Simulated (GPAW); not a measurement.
AsP (buckled honeycomb monolayer), treated twice.

The cell holds 2 atoms: 1 P and 1 As. Cell: a = 3.460 Å, b = 3.460 Å, c = 12.200 Å, α = 90.0°, β = 90.0°, γ = 120.0°. Vacuum lies along c.

```xyz
2
Lattice="3.4604 0.0000 0.0000 -1.7302 2.9968 0.0000 0.0000 0.0000 12.2000" Properties=species:S:1:pos:R:3
P     0.0000    1.9979    5.4381
As    1.7302    0.9989    6.7619
```

The structure was relaxed with PBE. The runs that relaxed it are not among those shown.

The first (GPAW, one-shot HSE06 on PBE, PAW, 12×12×1 mesh, static) moved the gap on the mesh from 1.84 eV to 2.44 eV.

What gap does the second give (GPAW, one-shot PBE0 on PBE, PAW, 12×12×1 mesh, static)?

3.06 eV, that is +0.62 eV from the first. A hybrid holds a fixed share of exchange, and no screening is computed.

Measured cost of this study's runs, whether or not they are used above (GPAW, AsP, 2 atoms, k-mesh 12×12×1, cutoff 450 eV), all on 4 MPI ranks of Arm Neoverse V1, shared host:

| run | level | wall time |
| --- | --- | --- |
| SCF | PBE | 6.1 s |
| hybrid levels | HSE06 on PBE | 4.4 s |
| hybrid levels | PBE0 on PBE | 6.4 s |

Each time is that of one step. Some steps read the files of earlier runs, which need not all be listed here.

[Paths, hosts, dates, memory and timing lines, banners, echoed tables and standing remarks are left out of the program output.]

[Logs are printed without paths, hosts, clocks, repeated set-up lines and the standing remarks that a program may print on its own settings, such as how far it seeks lower states.]

[Runs of the session that timed out or met a known fault of the program may be left out.]

[Hosts, paths, dates, database ids (printed as entryN), source tags and the programs' standing remarks are cut or masked in the printed files.]
